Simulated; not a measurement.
# BiCl3 (model cell, started as ReO3 type): following an unstable mode

Wanted: the energy along a soft mode of BiCl3 (model cell, started as ReO3 type) and the structure at the end.

Method: DFT PBE, scalar-relativistic, plane waves, PAW.

Most raw output is cut from this account.

The structure was built from a prototype and need not be the compound's stable phase.

### 1. Set-up

It takes space group Pm-3m (No. 221, cubic). Conventional cell: a = 5.445 Å, b = 5.445 Å, c = 5.445 Å, α = 90.00°, β = 90.00°, γ = 90.00°. Nearest to Bi lie 6 Cl at 2.72 Å. Nearest to Cl lie 2 Bi at 2.72 Å. Farther neighbours and most contacts between anions are not listed.

Structure file:

```cif
data_structure
_symmetry_space_group_name_H-M 'P 1'
_symmetry_Int_Tables_number 1
_cell_length_a 5.4453
_cell_length_b 5.4453
_cell_length_c 5.4453
_cell_angle_alpha 90.000
_cell_angle_beta 90.000
_cell_angle_gamma 90.000
_cell_volume 161.46
loop_
_atom_site_label
_atom_site_type_symbol
_atom_site_fract_x
_atom_site_fract_y
_atom_site_fract_z
_atom_site_occupancy
Bi1 Bi 0.00000 0.00000 0.00000 1
Cl2 Cl 0.50000 0.00000 0.00000 1
Cl3 Cl 0.00000 0.50000 0.00000 1
Cl4 Cl 0.00000 0.00000 0.50000 1
```

### 2. Response at finite wavevector

The cell comes from relaxations at this level that are not shown. Stability and thermal properties need the whole zone. Linear response on a 2×2×2 q mesh gives force constants as far as a supercell of that size would, and the tensors from the zone-centre run are typed in so that the long-range dipole term is interpolated apart.

Contents of input.yaml:

```yaml
crystal:
  lattice:
    - [5.4453001121, 0.0, 0.0]
    - [0.0, 5.4453001121, 0.0]
    - [0.0, 0.0, 5.4453001121]
  atoms:
    - { symbol: Bi, position: [0.0, 0.0, 0.0] }
    - { symbol: Cl, position: [0.5, 0.0, 0.0] }
    - { symbol: Cl, position: [0.0, 0.5, 0.0] }
    - { symbol: Cl, position: [0.0, 0.0, 0.5] }
kpoints:
  mp_grid: { grid: [4, 4, 4] }
hamiltonian:
  xc: pbe
scf:
  occupations: { method: fixed }
output:
  eigenvalues: true
phonons:
  method: dfpt
  qmesh: [2, 2, 2]
  temperatures: { t_max: 1000, t_step: 50 }
  qpath:
    path:
      - [[0.0, 0.0, 0.0], [0.0, 0.5, 0.0], [0.5, 0.5, 0.0], [0.0, 0.0, 0.0], [0.5, 0.5, 0.5], [0.0, 0.5, 0.0]]
      - [[0.5, 0.5, 0.5], [0.5, 0.5, 0.0]]
    npoints: 10
  non_analytic_term:
    high_frequency_dielectric_tensor: [[5.2808, 0.0, 0.0], [0.0, 5.2808, 0.0], [0.0, 0.0, 5.2808]]
    born_effective_charges:
      - { species: Bi, tensor: [[6.6036, 0.0, 0.0], [0.0, 6.6036, 0.0], [0.0, 0.0, 6.6036]] }
      - { species: Cl, tensor: [[-5.8668, 0.0, 0.0], [0.0, -0.3684, 0.0], [0.0, 0.0, -0.3684]] }
      - { species: Cl, tensor: [[-0.3684, 0.0, 0.0], [0.0, -5.8668, 0.0], [0.0, 0.0, -0.3684]] }
      - { species: Cl, tensor: [[-0.3684, 0.0, 0.0], [0.0, -0.3684, 0.0], [0.0, 0.0, -5.8668]] }
    source: "zone-centre run at this cell"
```

Run with:

```console
> dft run input.yaml --threads 4 --pin off --max-ram 7168MiB --backend cpu --events-out ev --progress --plain --runs-dir out
```

Elapsed: 40 s, on 4 threads of Arm Neoverse V2, shared host; peak memory 0.72 GiB.

A gap read on the k-mesh alone can miss the band edges.

Numbers from this step:

```
gap on the k-mesh                                       : 1.266 eV
volume per atom                                         : 40.37 Å³
sum-rule residual before enforcement                    : 3.50e-5 eV/Å²
lowest frequency on the path                            : -96.94 cm⁻¹
point group                                             : m-3m
highest frequency on the path or at a solved wavevector : 295.6 cm⁻¹
highest optical mode at the zone centre (no LO-TO term) : 39.4 cm⁻¹
lowest optical zone-centre mode                         : -96.94 cm⁻¹
lowest mode on the q mesh (acoustic modes at Γ apart)   : -96.94 cm⁻¹
```

Frequencies (cm⁻¹) solved at each irreducible wavevector; negative means imaginary. Frequencies by wavevector, by row:

```
q in reciprocal lattice units  star  mode 1  mode 2  mode 3  mode 4  mode 10  mode 11  mode 12
                        0 0 0     1   -96.9   -96.9   -96.9       0     39.4     39.4     39.4
                     0 0 -0.5     3   -93.9   -93.9    16.6    16.6       44    118.2    272.4
                  0 -0.5 -0.5     3   -90.6   -42.8    36.5    36.5    117.1    213.8    285.3
               -0.5 -0.5 -0.5     1     -43     -43     -43    74.1    212.4    212.4    295.6
```

Interpolated from a 2×2×2 q mesh, with the LO-TO term (at Γ the limit along the path; where Γ stands inside the path, tables give the limit on arrival). Phonon branches along the path, in cm⁻¹:

```
    point  branch 1  branch 2  branch 3  branch 4  branch 9  branch 10  branch 11  branch 12
        Γ       -97       -97         0         0        33         39         39        244
  halfway       -95       -95        12        12        41         41         87        258
        X       -94       -94        17        17        41         44        118        272
  halfway       -92       -31        28        29        71        116        156        273
        M       -91       -43        36        36       117        117        214        285
  halfway       -94       -26        25        26        56         88        138        252
        Γ       -97       -97         0         0        33         39         39        244
  halfway       -27       -24       -24        54        88        141        141        250
        R       -43       -43       -43        74       118        212        212        296
  halfway       -33       -28       -24        56       117        144        166        274
        X       -94       -94        17        17        41         44        118        272
jump to R       -43       -43       -43        74       118        212        212        296
  halfway       -43       -31       -31        65       118        153        213        286
        M       -91       -43        36        36       117        117        214        285
```

Symmetry leaves 4 wavevectors to solve. The lowest mode among them, the acoustic zeros apart, lies at Γ and is imaginary, 96.9i cm⁻¹, so the energy falls along it.

### 3. The mode frozen in, largest atomic shift 0 Å

The mode followed lies at Γ with frequency 96.9i cm⁻¹ and is 3-fold degenerate, the softest among the wavevectors solved. At small amplitude the distorted cell has space group no. 99 by a symmetry search on the positions. The undistorted cell that holds it gives the zero of energy on the same k mesh.

input.yaml, the sections that differ from step 2:

```yaml
scf:
  occupations: { method: gaussian, width: 0.02 }
output:
  forces: true
  stress: true
  eigenvalues: true
# crystal, kpoints, hamiltonian: as in step 2
# phonons: removed
```

Elapsed: 0.6 s, on 4 threads; peak memory 0.41 GiB.

This step gave:

```
pressure                         : -0.007399 GPa
gap on the k-mesh                : 1.267 eV
energy from the undistorted cell : 0 meV/atom
```

At this level the gap is 1.27 eV on the k-mesh of the self-consistent run, which can miss the band edges.

### 4. The mode frozen in, largest atomic shift 0.14 Å

The atoms are moved along the unstable eigenvector, the largest shift by 0.14 Å, with the cell fixed.

Contents of input.yaml:

```yaml
crystal:
  lattice:
    - [5.4453001121, 0.0, 0.0]
    - [0.0, 5.4453001121, 0.0]
    - [0.0, 0.0, 5.4453001121]
  atoms:
    - { symbol: Bi, position: [0.0, 0.0061201637, 0.0] }
    - { symbol: Cl, position: [0.5, -0.0051842886, 0.0] }
    - { symbol: Cl, position: [0.0, 0.474289755, 0.0] }
    - { symbol: Cl, position: [0.0, -0.0051842886, 0.5] }
kpoints:
  mp_grid: { grid: [4, 4, 4] }
hamiltonian:
  xc: pbe
scf:
  occupations: { method: gaussian, width: 0.02 }
output:
  forces: true
  stress: true
  eigenvalues: true
  write_density: true
  write_potential: true
  elf: true
  volumetric_format: npy
```

The job ended after 1.7 s (4 threads; peak memory 0.42 GiB).

This step gave:

* pressure: 0.4114 GPa
* gap on the k-mesh: 1.348 eV
* energy from the undistorted cell: -1.542 meV/atom

The energy, extrapolated to zero smearing, is -1.54 meV/atom against the undistorted cell.

The run ends at a pressure of 0.41 GPa, with forces up to 0.071 eV/Å.

### 5. Energy along the mode, all amplitudes (two of the runs are shown above)

An imaginary frequency means negative curvature, so the energy should fall and then rise again as anharmonic terms take over.

This step gave:

- depth at the lowest point sampled: 1.542 meV/atom
- largest atomic shift at that point: 0.14 Å

Table of energy from the parent by largest atomic shift:

```
largest atomic shift (Å)  energy from the parent (meV/atom)
                  0.0000                                  0
                  0.0400                             -0.328
                  0.0800                              -1.09
                  0.1400                              -1.54
                  0.2200                               4.94
```

Displacement at unit largest shift by atom:

```
atom  x (Å)  y (Å)  z (Å)  size
 Bi1   0.00   0.24   0.00  0.24
 Cl2   0.00  -0.20   0.00  0.20
 Cl3   0.00  -1.00   0.00  1.00
 Cl4   0.00  -0.20   0.00  0.20
```

The lowest of the steps tried is at 0.14 Å, 1.54 meV/atom below the parent; the bottom of the well need not coincide with a step.

### 6. Relaxation from the frozen mode

Starting from the lowest point found, all atoms and the cell are let go, so that strain and other modes of the same symmetry can join in.

input.yaml, the sections that differ from step 4:

```yaml
scf:
  occupations: { method: fixed }
output:
  forces: true
  stress: true
  eigenvalues: true
relax:
  adjacent_minimum: "off"
  f_tol: 0.002
  max_steps: 120
  cell: { stress_tol: 0.03 }
# crystal, kpoints, hamiltonian: as in step 4
```

Run time: 13 s. Hardware: 4 threads; peak memory 0.44 GiB; 48 s of CPU time.

The steps of the relaxation:

```
step  energy less that of the first step (eV)  largest force component (eV/Å)  pressure (GPa)  volume (Å³)
   1                                   0.0000                          0.0709            0.41       161.46
   2                                  -0.0100                          0.1656           -0.09       164.24
   3                                  -0.0194                          0.1772           -0.19       164.31
   4                                  -0.0241                          0.1533           -0.14       164.32
   5                                  -0.0317                          0.0145            0.22       165.97
   6                                  -0.0328                          0.0138           -0.13       169.27
   7                                  -0.0333                          0.0020            0.00       168.75
   8                                  -0.0333                          0.0006            0.00       168.84
  9*                                  -0.0339                          0.0008            0.00       168.84
```

Relaxation steps marked * repeat the geometry before them on a plane-wave basis chosen anew for their cell, so energy and pressure can jump there.

Forces are held to the 8 operations that the run works with; a distortion that breaks them can't arise in this run.

```
conventional cell, symmetrised  before  after  change
                         a (Å)   5.445  5.408  -0.7 %
                         b (Å)   5.445  5.408  -0.7 %
                         c (Å)   5.445  5.773  +6.0 %
              volume (Å³/atom)   40.37  42.21  +4.6 %
```

The atoms that moved most (Å, as changes of fractional coordinates times the final cell):

```
atom     dx      dy     dz  length
 Bi1  0.000   0.223  0.000   0.223
 Cl2  0.000  -0.119  0.000   0.119
 Cl4  0.000  -0.119  0.000   0.119
 Cl3  0.000   0.014  0.000   0.014
```

Final coordinates:

```xyz
4
Lattice="5.4079 0.0000 0.0000 0.0000 5.7733 0.0000 0.0000 0.0000 5.4079" Properties=species:S:1:pos:R:3 pbc="T T T"
Bi    0.0000    0.2586    0.0000
Cl    2.7039   -0.1486    0.0000
Cl    0.0000    2.7522    0.0000
Cl    0.0000   -0.1486    2.7039
```

Numbers from this step:

* pressure: 3.55e-4 GPa
* gap on the k-mesh: 1.808 eV
* volume per atom: 42.21 Å³

The distorted start has space group P4mm; the relaxation ends in P4mm.

### 7. The new phase in its own primitive cell

The relaxed structure is symmetrised, reduced to its primitive cell and relaxed tightly, as its phonons need.

Contents of input.yaml:

```yaml
crystal:
  lattice:
    - [5.4078706694, 0.0, 0.0]
    - [0.0, 5.4078706694, 0.0]
    - [0.0, 0.0, 5.773337581]
  atoms:
    - { symbol: Bi, position: [0.0, 0.0, 0.95520156] }
    - { symbol: Cl, position: [0.5, 0.0, 0.025734027] }
    - { symbol: Cl, position: [0.0, 0.0, 0.5232890445] }
    - { symbol: Cl, position: [0.0, 0.5, 0.025734027] }
kpoints:
  mp_grid: { grid: [6, 6, 4] }
hamiltonian:
  xc: pbe
scf:
  occupations: { method: fixed }
output:
  forces: true
  stress: true
  eigenvalues: true
relax:
  adjacent_minimum: "off"
  f_tol: 0.001
  max_steps: 60
  cell: { stress_tol: 0.01 }
```

Elapsed: 21 s, on 4 threads; peak memory 0.48 GiB; 83 s of CPU time.

The steps of the relaxation:

```
step  energy less that of the first step (eV)  largest force component (eV/Å)  pressure (GPa)  volume (Å³)
   1                                   0.0000                          0.0416           -0.06       168.84
   2                                  -0.0013                          0.0273            0.02       168.96
   3                                  -0.0017                          0.0076           -0.01       169.25
   4                                  -0.0018                          0.0074           -0.01       169.08
   5                                  -0.0019                          0.0054            0.00       168.63
   6                                  -0.0019                          0.0216           -0.03       168.55
   7                                  -0.0019                          0.0014            0.00       168.51
   8                                  -0.0019                          0.0000            0.00       168.44
  9*                                  -0.0019                          0.0000            0.00       168.44
```

Relaxation steps marked * repeat the geometry before them on a plane-wave basis chosen anew for their cell, so energy and pressure can jump there. Relaxation step 6 was tried and not accepted.

The run keeps the 8 symmetry operations that it works with, so distortions that break them were not tested.

```
conventional cell, symmetrised  before  after  change
                         a (Å)   5.408  5.417  +0.2 %
                         b (Å)   5.408  5.417  +0.2 %
                         c (Å)   5.773  5.740  -0.6 %
              volume (Å³/atom)   42.21  42.11  -0.2 %
```

The atoms that moved most (Å, as changes of fractional coordinates times the final cell):

```
atom     dx     dy      dz  length
 Bi1  0.000  0.000   0.040   0.040
 Cl2  0.000  0.000  -0.032   0.032
 Cl4  0.000  0.000  -0.032   0.032
 Cl3  0.000  0.000   0.023   0.023
```

Final coordinates:

```xyz
4
Lattice="5.4169 0.0000 0.0000 0.0000 5.4169 0.0000 0.0000 0.0000 5.7403" Properties=species:S:1:pos:R:3 pbc="T T T"
Bi    0.0000    0.0000    5.5234
Cl    2.7084    0.0000    0.1160
Cl    0.0000    0.0000    3.0270
Cl    0.0000    2.7084    0.1160
```

This step gave:

```yaml
pressure: 1.47e-4 GPa
gap_on_the_k_mesh: 1.700 eV
volume_per_atom: 42.11 Å³
direct_gap_on_mesh: 1.700 eV
```

The largest force component left is 0.049 meV/Å and the pressure is 0.000 GPa, within the tolerances set. The cell now holds 42.11 Å³/atom.

(Continued in part 2 of 2.)

[Logs are printed without paths, hosts, clocks, repeated set-up lines and the standing remarks that a program may print on its own settings, such as how far it seeks lower states.]

[Hosts, paths, dates, database ids (printed as entryN), source tags and the programs' standing remarks are cut or masked in the printed files.]
